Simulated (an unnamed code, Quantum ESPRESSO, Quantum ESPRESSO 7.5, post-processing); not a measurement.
**1T-SrClI, 1 layer in a field-effect set-up**

Wanted: induced charge and band edges of 1T-SrClI, 1 layer beside a charged plate.

Main program and level: Quantum ESPRESSO 7.5; plane-wave DFT, PBE, GBRV ultrasoft pseudopotentials (geometry by the unnamed code with PAW datasets; geometry under PBE).

Report form: the programs' logs are mostly left out.

## (1) The starting structure

The cell holds 3 atoms: 1 I, 1 Sr and 1 Cl. Cell: a = 4.265 Å, b = 4.265 Å, c = 25.657 Å, α = 90.0°, β = 90.0°, γ = 120.0°. It derives from SrClI. Vacuum lies along c.

This sheet is a model structure: its symmetry is held, and its stability is not tested here.

## (2) Geometry from the unnamed code

A relaxation in the unnamed code fixes the structure of this slab for the runs on it.

The input, input.yaml:

```yaml
crystal:
  lattice:
    - [4.265215, 0.0, 0.0]
    - [-2.1326075, 3.6937845426, 0.0]
    - [0.0, 0.0, 25.6574781035]
  atoms:
    - { symbol: I, position: [0.6666666667, 0.3333333333, 0.4287249104] }
    - { symbol: Sr, position: [0.0, 0.0, 0.5121340026] }
    - { symbol: Cl, position: [0.3333333333, 0.6666666667, 0.5712750896] }
kpoints:
  mp_grid: { grid: [6, 6, 1] }
hamiltonian:
  xc: pbe
scf:
  occupations: { method: fermi_dirac, width: 0.05 }
  convergence: { dr2_threshold: 1.0e-08 }
efield:
  axis: 3
  dipole_correction: true
  ramp_position: 0.97
  ramp_width: 0.04
relax:
  f_tol: 0.01
  cell: { fix: [c, alpha, beta] }
output:
  write_potential: true
  write_density: true
  volumetric_format: npy
```

The run is started by

```
> dft run input.yaml --threads 4 --pin off --max-ram 8192MiB --backend cpu --events-out ev --progress --plain --runs-dir out
```

It took 8.8 s on 4 threads of Arm Neoverse V2, shared host; peak memory 0.69 GiB; 33 s of CPU time.

Relaxation path:

```csv
step,energy less that of the first step (eV),largest force component (eV/Å),pressure (GPa),volume (Å³)
1,0.0000,0.2550,0.41,404.23
2,-0.1262,0.0792,0.37,433.15
3,-0.1737,0.1970,0.05,464.28
4,-0.1762,0.1443,0.00,475.70
5,-0.1791,0.0057,0.00,472.34
6*,-0.1802,0.0057,0.01,472.34
```

Relaxation steps marked * repeat the geometry before them on a plane-wave basis chosen anew for their cell, so energy and pressure can jump there.

Forces are held to the 6 operations that the run works with; a distortion that breaks them can't arise in this run.

| cell as run | before | after | change |
| --- | --- | --- | --- |
| a (Å) | 4.265 | 4.611 | +8.1 % |
| b (Å) | 4.265 | 4.611 | +8.1 % |

The atoms that moved most (Å, along periodic axes as changes of fractional coordinates times the final cell, across vacuum about the mean position):

```
atom     dx     dy      dz  length
 Cl3  0.000  0.000  -0.224   0.224
  I1  0.000  0.000   0.223   0.223
```

The relaxed structure:

```
I Sr Cl
1.0
     4.61055    0.00000    0.00000
    -2.30528    3.99286    0.00000
     0.00000    0.00000   25.65748
I Sr Cl
1 1 1
Direct
  0.66667 0.33333 0.43741
  0.00000 0.00000 0.51219
  0.33333 0.66667 0.56253
```

Read from the output:

```
free energy                                                      : -12142.8605 eV
Fermi energy                                                     : -2.023 eV
gap by band count                                                : 4.371 eV
symmetry operations                                              : 6
dipole along the normal                                          : 0.07297 e·Å
vacuum level at the upper face over a Fermi level inside the gap : 4.066 eV
vacuum level at the lower face over a Fermi level inside the gap : 4.783 eV
```

## (3) Self-consistent run: neutral sheet, no gate

The neutral sheet is the reference for densities and bands.

Level of this step: plane-wave DFT, PBE, GBRV ultrasoft pseudopotentials (Quantum ESPRESSO 7.5).

The input, g0.in:

```
&control
  prefix = 'g0'
  outdir = './out'
  pseudo_dir = './pseudo'
  calculation = 'scf'
  tprnfor = .true.
  tefield = .true.
  dipfield = .true.
/
&system
  ibrav = 0
  nat = 3
  ntyp = 3
  ecutwfc = 40
  ecutrho = 200
  occupations = 'smearing'
  smearing = 'fd'
  degauss = 0.004
  edir = 3
  emaxpos = 0.214055
  eopreg = 0.01
  eamp = 0.0
  nbnd = 18
/
&electrons
  conv_thr = 1e-07
  mixing_beta = 0.4
  electron_maxstep = 120
  mixing_mode = 'local-TF'
/
ATOMIC_SPECIES
  I   126.9045  i_pbe_v1.uspp.F.UPF
  Sr  87.6200  sr_pbe_v1.uspp.F.UPF
  Cl  35.4500  cl_pbe_v1.4.uspp.F.UPF
CELL_PARAMETERS angstrom
  4.61055372441947 -0.00000000000000 0.00000000000000
  -2.30527686220973 3.99285665086021 0.00000000000000
  0.00000000000000 0.00000000000000 25.65747810350000
ATOMIC_POSITIONS crystal
  I   0.666666666667 0.333333333333 0.437412918899
  Sr  0.000000000000 0.000000000000 0.512189581637
  Cl  0.333333333333 0.666666666667 0.562531502064
K_POINTS automatic
  12 12 1 0 0 0
```

The run is started by

```
> OMP_NUM_THREADS=1 mpirun -n 4 pw.x -nk 4 -in g0.in > g0.out
```

Numbers from this step:

| Quantity | Value |
| --- | --- |
| free energy | -2306.7863 eV |
| Fermi energy | -1.537 eV |
| dipole along the normal | 0.07349 e·Å |
| valence top, on the run's zero | -4.231 eV |
| conduction bottom, on the run's zero | 0.1336 eV |
| gap by band count | 4.365 eV |

The run needed 18 iterations to bring the estimated error under 1e-07 Ry.

## (4) Valence density

plot_num = 0 writes the valence density.

The input, g0.rho.in:

```
&inputpp
  prefix = 'g0'
  outdir = './out'
  filplot = 'g0.rho.dat'
  plot_num = 0
/
```

The run is started by

```
> OMP_NUM_THREADS=1 mpirun -n 4 pp.x -in g0.rho.in > g0.rho.out
```

Numbers from this step:

```
electrons by integration : 24.00 e
```

Mean over planes. Table of valence density, planar mean by z:

```csv
z (Å),"valence density, planar mean (e/Å³)"
7.5,3.2e-5
8.0,1.4e-4
8.5,6.5e-4
9.0,0.00291
9.5,0.0131
10.0,0.0541
10.5,0.148
11.0,0.187
11.5,0.193
12.0,0.184
12.5,0.245
13.0,0.348
13.5,0.389
14.0,0.321
14.5,0.268
15.0,0.188
15.5,0.0479
16.0,0.00954
16.5,0.00190
17.0,3.8e-4
17.5,8.0e-5
18.0,1.7e-5
```

Valence density in the ca plane at fractional y = 0.000, with atoms of Sr within 0.2 Å of it. It is the smooth field of the valence electrons, not physical close to the nuclei.

Ten steps, logarithmic in the rise over the least value, from '0' (-1.0 e/Å³) to '9' (2.4 e/Å³), each cell a mean:
```
77777777777777777789999877777777777777777777
77777777777777777789998777777777777777777777
77777777777777777777887777777777777777777777
77777777777777777777777777777777777777777777
77777777777777777777777777777777777777777777
77777777777777777777777777777777777777777777
77777777777777777777777777777777777777777777
77777777777777777777777777777777777777777777
77777777777777777777777777777777777777777777
77777777777777777778988777777777777777777777
77777777777777777789999877777777777777777777
77777777777777777799089877777777777777777777
```
Columns run along c (16.0 Å, from fractional 0.23 to 0.85 of the cell), rows up along a (4.6 Å). Atoms in or near the plane, at fractional coordinates: Sr at (0.51, 0.00).

## (5) Electrostatic potential

The neutral sheet's potential is written as the reference.

The input, g0.pot.in:

```
&inputpp
  prefix = 'g0'
  outdir = './out'
  filplot = 'g0.pot.dat'
  plot_num = 11
/
```

The run is started by

```
> OMP_NUM_THREADS=1 mpirun -n 4 pp.x -in g0.pot.in > g0.pot.out
```

## (6) Bands along a path: neutral sheet, no gate

A bands run reads the converged density and follows the path given under K_POINTS.

g0.bands.in is the input of step 3 with these lines changed:

```diff
@@ -1,7 +1,6 @@
 &control
-  prefix = 'g0'
+  prefix = 'g0.bands'
   outdir = './out'
   pseudo_dir = './pseudo'
-  calculation = 'scf'
-  tprnfor = .true.
+  calculation = 'bands'
   tefield = .true.
@@ -42,3 +41,7 @@
   Cl  0.333333333333 0.666666666667 0.562531502064
-K_POINTS automatic
-  12 12 1 0 0 0
+K_POINTS crystal_b
+4
+  0.0000000000 0.0000000000 0.0000000000 14
+  0.5000000000 0.0000000000 0.0000000000 14
+  0.3333333333 0.3333333333 0.0000000000 14
+  0.0000000000 0.0000000000 0.0000000000 1
```

The run is started by

```
> cp -r out/g0.save out/g0.bands.save
> cp out/g0.xml out/g0.bands.xml
> OMP_NUM_THREADS=1 mpirun -n 4 pw.x -nk 4 -in g0.bands.in > g0.bands.out
```

Numbers from this step:

```
conduction bottom, on the run's zero : 0.1333 eV
gap by band count                    : 4.364 eV
```

Band numbers count within the set of bands kept for display. Electronic bands along the path, in eV, zero at the highest filled level of the SCF mesh; v1 is the highest filled band, c1 the lowest empty one:

```csv
point,v4,v3,v2,v1,c1,c2,c3,c4
Γ,-2.17,-0.61,0.00,0.00,4.36,5.34,5.34,5.46
halfway,-2.09,-0.75,-0.46,-0.18,4.76,5.27,5.91,5.94
M,-1.97,-1.11,-0.52,-0.33,4.52,6.02,6.42,6.63
halfway,-1.96,-1.05,-0.58,-0.50,4.87,5.79,6.22,6.84
K,-1.94,-0.91,-0.83,-0.54,5.31,5.55,6.03,6.76
halfway,-2.05,-0.82,-0.46,-0.30,5.00,5.31,5.63,6.18
Γ,-2.17,-0.61,0.00,0.00,4.36,5.34,5.34,5.46
```

Along this path the valence top lies at Γ and the conduction bottom at Γ.

## (7) Self-consistent run: charge 0.0315 e against a gate

gate = .true. adds a charged plate at zgate that balances tot_charge; a barrier (block_1 to block_2, block_height) keeps the electrons off it, and dipfield leaves the far side free of field. Negative tot_charge adds electrons. The total energies that the log prints beside a gate are not used here.

g1.in is the input of step 3 with these lines changed:

```diff
@@ -1,3 +1,3 @@
 &control
-  prefix = 'g0'
+  prefix = 'g1'
   outdir = './out'
@@ -8,2 +8,3 @@
   dipfield = .true.
+  gate = .true.
 /
@@ -22,2 +23,8 @@
   eamp = 0.0
+  zgate = 0.226055
+  block = .true.
+  block_1 = 0.148105
+  block_2 = 0.304005
+  block_height = 2.0
+  tot_charge = 0.0315
   nbnd = 18
@@ -29,2 +36,3 @@
   mixing_mode = 'local-TF'
+  startingpot = 'file'
 /
```

The run is started by

```
> cp -r out/g0.save out/g1.save
> OMP_NUM_THREADS=1 mpirun -n 4 pw.x -nk 4 -in g1.in > g1.out
```

Read from the output:

| Property | Result |
| --- | --- |
| Fermi energy | -4.288 eV |

By routine:

```csv
routine,calls
PWSCF,1
electrons,1
c_bands,13
cegterg,65
h_psi,459
fftw,8712
vloc_psi,459
mix_rho,13
sum_band,13
ffts,1503
newd,14
addusdens,13
sum_band:loo,13
v_of_rho,14
```

The run needed 13 iterations to bring the estimated error under 1e-07 Ry.

## (8) Density by pp.x

The input, g1.rho.in:

```
&inputpp
  prefix = 'g1'
  outdir = './out'
  filplot = 'g1.rho.dat'
  plot_num = 0
/
```

The run is started by

```
> OMP_NUM_THREADS=1 mpirun -n 4 pp.x -in g1.rho.in > g1.rho.out
```

Read from the output:

| Quantity | Value |
| --- | --- |
| electrons by integration | 23.97 e |

The density integrates to 23.968 electrons, as the 23.97 of the input ask.

## (9) Electrostatic potential

The potential should show the barrier, the kink at the plate, the step of the dipole correction and a flat far side.

The input, g1.pot.in:

```
&inputpp
  prefix = 'g1'
  outdir = './out'
  filplot = 'g1.pot.dat'
  plot_num = 11
/
```

The run is started by

```
> OMP_NUM_THREADS=1 mpirun -n 4 pp.x -in g1.pot.in > g1.pot.out
```

Electrostatic potential energy of an electron, with the sawtooth; zero at the Fermi level. The potential energy, planar mean by z:

z (Å), potential energy, planar mean (eV) and a bar from the least value:
```
        0        6.2 ##########
        1        6.2 ##########
        2        6.2 ##########
        3        6.2 ##########
        4       27.0 ########################
        5       33.4 #############################
        6       35.4 ##############################
        7       35.1 ##############################
        8        7.6 ###########
        9        7.2 ###########
       10        5.9 ##########
       11       -5.8 ##
       12       -0.6 ######
       13       -9.2 
       14       -3.4 ####
       15        2.1 ########
       16        6.0 ##########
       17        6.2 ##########
       18        6.2 ##########
       19        6.2 ##########
       20        6.2 ##########
       21        6.2 ##########
       22        6.2 ##########
       23        6.2 ##########
       24        6.2 ##########
       25        6.2 ##########
```

## (10) Induced charge

Planar mean against z:

| z (Å) | planar mean (e/Å³) |
| --- | --- |
| 5 | -2.3e-8 |
| 6 | -3.7e-7 |
| 7 | -6.8e-6 |
| 8 | -5.3e-5 |
| 9 | -2.4e-4 |
| 10 | -8.3e-4 |
| 11 | -6.4e-4 |
| 12 | -1.1e-4 |
| 13 | 1.3e-4 |
| 14 | 1.6e-6 |
| 15 | -1.1e-5 |
| 16 | -1.3e-6 |
| 17 | 1.2e-8 |

The running integral, electrons below z by z:

```csv
z (Å),"running integral, electrons below z (e/Å²)"
6,-1.5e-7
7,-2.8e-6
8,-3.2e-5
9,-1.6e-4
10,-7.3e-4
11,-0.00142
12,-0.00186
13,-0.00173
14,-0.00169
15,-0.00171
16,-0.00171
17,-0.00171
18,-0.00171
19,-0.00171
20,-0.00171
21,-0.00171
22,-0.00171
23,-0.00171
24,-0.00171
25,-0.00171
```

## (11) SCF with pw.x: charge 0.0945 e against a gate

g2.in is the input of step 7 with these lines changed:

```diff
@@ -1,3 +1,3 @@
 &control
-  prefix = 'g1'
+  prefix = 'g2'
   outdir = './out'
@@ -28,3 +28,3 @@
   block_height = 2.0
-  tot_charge = 0.0315
+  tot_charge = 0.0945
   nbnd = 18
```

The run is started by

```
> cp -r out/g1.save out/g2.save
> OMP_NUM_THREADS=1 mpirun -n 4 pw.x -nk 4 -in g2.in > g2.out
```

This step gave:

| Property | Result |
| --- | --- |
| Fermi energy | -4.628 eV |

## (12) Valence density

The input, g2.rho.in:

```
&inputpp
  prefix = 'g2'
  outdir = './out'
  filplot = 'g2.rho.dat'
  plot_num = 0
/
```

The run is started by

```
> OMP_NUM_THREADS=1 mpirun -n 4 pp.x -in g2.rho.in > g2.rho.out
```

Read from the output:

```
electrons by integration : 23.91 e
```

## (13) Electrostatic potential

The vacuum level is read from the electrostatic potential (plot_num = 11), averaged over planes.

The input, g2.pot.in:

```
&inputpp
  prefix = 'g2'
  outdir = './out'
  filplot = 'g2.pot.dat'
  plot_num = 11
/
```

The run is started by

```
> OMP_NUM_THREADS=1 mpirun -n 4 pp.x -in g2.pot.in > g2.pot.out
```

## (14) Band structure: charge 0.0945 e against a gate

g2.bands.in is the input of step 6 with these lines changed:

```diff
@@ -1,3 +1,3 @@
 &control
-  prefix = 'g0.bands'
+  prefix = 'g2.bands'
   outdir = './out'
@@ -7,2 +7,3 @@
   dipfield = .true.
+  gate = .true.
 /
@@ -21,2 +22,8 @@
   eamp = 0.0
+  zgate = 0.226055
+  block = .true.
+  block_1 = 0.148105
+  block_2 = 0.304005
+  block_height = 2.0
+  tot_charge = 0.0945
   nbnd = 18
```

The run is started by

```
> cp -r out/g2.save out/g2.bands.save
> cp out/g2.xml out/g2.bands.xml
> OMP_NUM_THREADS=1 mpirun -n 4 pw.x -nk 4 -in g2.bands.in > g2.bands.out
```

Numbers from this step:

- valence top, on the run's zero: -4.632 eV
- conduction bottom, on the run's zero: -0.1961 eV
- gap by band count: 4.436 eV

Band numbers count within the set of bands kept for display. The electronic bands at the labelled points (eV, zero at the Fermi level; v1 is the highest filled band, c1 the lowest empty one):

```csv
point,v4,v3,v2,v1,c1,c2,c3,c4
Γ,-2.16,-0.51,0.00,0.00,4.43,5.35,5.35,5.51
halfway,-2.08,-0.72,-0.38,-0.18,4.79,5.29,5.95,5.98
M,-1.96,-1.09,-0.42,-0.33,4.55,6.04,6.50,6.75
halfway,-1.95,-1.03,-0.56,-0.42,4.89,5.82,6.25,6.89
K,-1.93,-0.90,-0.81,-0.45,5.35,5.57,6.05,6.84
halfway,-2.04,-0.79,-0.38,-0.30,5.03,5.33,5.66,6.32
Γ,-2.16,-0.51,0.00,0.00,4.43,5.35,5.35,5.51
```

An edge by band count lies at the Fermi level or within reach of the smearing, so that band is partly filled.

Along this path the valence top lies at Γ and the conduction bottom at Γ.

## (15) Induced charge

The planar mean by z:

z (Å), planar mean (e/Å³) and a bar from the least value:
```
        5    0.00000 ##########################
        6    0.00000 ##########################
        7   -0.00001 ##########################
        8   -0.00008 #########################
        9   -0.00061 ####################
       10   -0.00258 
       11   -0.00199 ######
       12   -0.00037 ######################
       13    0.00037 ##############################
       14   -0.00001 ##########################
       15   -0.00002 ##########################
       16    0.00000 ##########################
```

Table of running integral, electrons below z by z:

z (Å), running integral, electrons below z (e/Å²) and a bar from the least value:
```
        6    0.00000 ##############################
        7    0.00000 ##############################
        8   -0.00004 ##############################
        9   -0.00033 ############################
       10   -0.00199 ###################
       11   -0.00422 #######
       12   -0.00555 
       13   -0.00520 ##
       14   -0.00508 ###
       15   -0.00513 ##
       16   -0.00513 ##
       17   -0.00513 ##
       18   -0.00513 ##
       19   -0.00513 ##
       20   -0.00513 ##
       21   -0.00513 ##
       22   -0.00513 ##
       23   -0.00513 ##
       24   -0.00513 ##
       25   -0.00513 ##
```

## (16) Ground state: charge 0.1891 e against a gate

g3.in is the input of step 11 with these lines changed:

```diff
@@ -1,3 +1,3 @@
 &control
-  prefix = 'g2'
+  prefix = 'g3'
   outdir = './out'
@@ -28,3 +28,3 @@
   block_height = 2.0
-  tot_charge = 0.0945
+  tot_charge = 0.1891
   nbnd = 18
```

The run is started by

```
> cp -r out/g2.save out/g3.save
> OMP_NUM_THREADS=1 mpirun -n 4 pw.x -nk 4 -in g3.in > g3.out
```

Numbers from this step:

| Quantity | Value |
| --- | --- |
| Fermi energy | -5.080 eV |

## (17) Valence density

The input, g3.rho.in:

```
&inputpp
  prefix = 'g3'
  outdir = './out'
  filplot = 'g3.rho.dat'
  plot_num = 0
/
```

The run is started by

```
> OMP_NUM_THREADS=1 mpirun -n 4 pp.x -in g3.rho.in > g3.rho.out
```

Numbers from this step:

* electrons by integration: 23.81 e

## (18) Potential by pp.x

The input, g3.pot.in:

```
&inputpp
  prefix = 'g3'
  outdir = './out'
  filplot = 'g3.pot.dat'
  plot_num = 11
/
```

The run is started by

```
> OMP_NUM_THREADS=1 mpirun -n 4 pp.x -in g3.pot.in > g3.pot.out
```

Each curve counts from the Fermi level of its own run.

The runs together. Table of potential energy by z:

```
z (Å)  1.7×10¹³ holes per cm² (eV)  5.1×10¹³ holes per cm² (eV)  1.03×10¹⁴ holes per cm² (eV)
    0                         6.21                         6.29                          6.34
    1                         6.21                         6.29                          6.34
    2                         6.21                         6.29                          6.34
    3                         6.21                         6.29                          6.34
    4                         27.0                         27.1                          27.1
    5                         33.4                         33.5                          33.5
    6                         35.4                         38.1                          42.2
    7                         35.1                         37.2                          40.3
    8                         7.58                         9.04                          11.2
    9                         7.23                         8.08                          9.35
   10                         5.87                         6.20                          6.66
   11                        -5.77                        -5.69                         -5.63
   12                       -0.565                       -0.516                        -0.501
   13                        -9.16                        -9.08                         -9.02
   14                        -3.38                        -3.29                         -3.24
   15                         2.05                         2.13                          2.18
   16                         6.04                         6.12                          6.17
   17                         6.20                         6.28                          6.33
   18                         6.21                         6.29                          6.33
   19                         6.21                         6.29                          6.33
   20                         6.21                         6.29                          6.34
   21                         6.21                         6.29                          6.34
   22                         6.21                         6.29                          6.34
   23                         6.21                         6.29                          6.34
   24                         6.21                         6.29                          6.34
   25                         6.21                         6.29                          6.34
```

(Part 1 of 2 ends here.)

[Logs are printed without paths, hosts, clocks, repeated set-up lines and the standing remarks that a program may print on its own settings, such as how far it seeks lower states.]

[Hosts, paths, dates, database ids (printed as entryN), source tags and the programs' standing remarks are cut or masked in the printed files.]

[Maps of the electrostatic potential energy from the unnamed code leave out the sawtooth potential of an applied field or a dipole correction, so their vacuum need not be flat; planar profiles and work functions include it.]
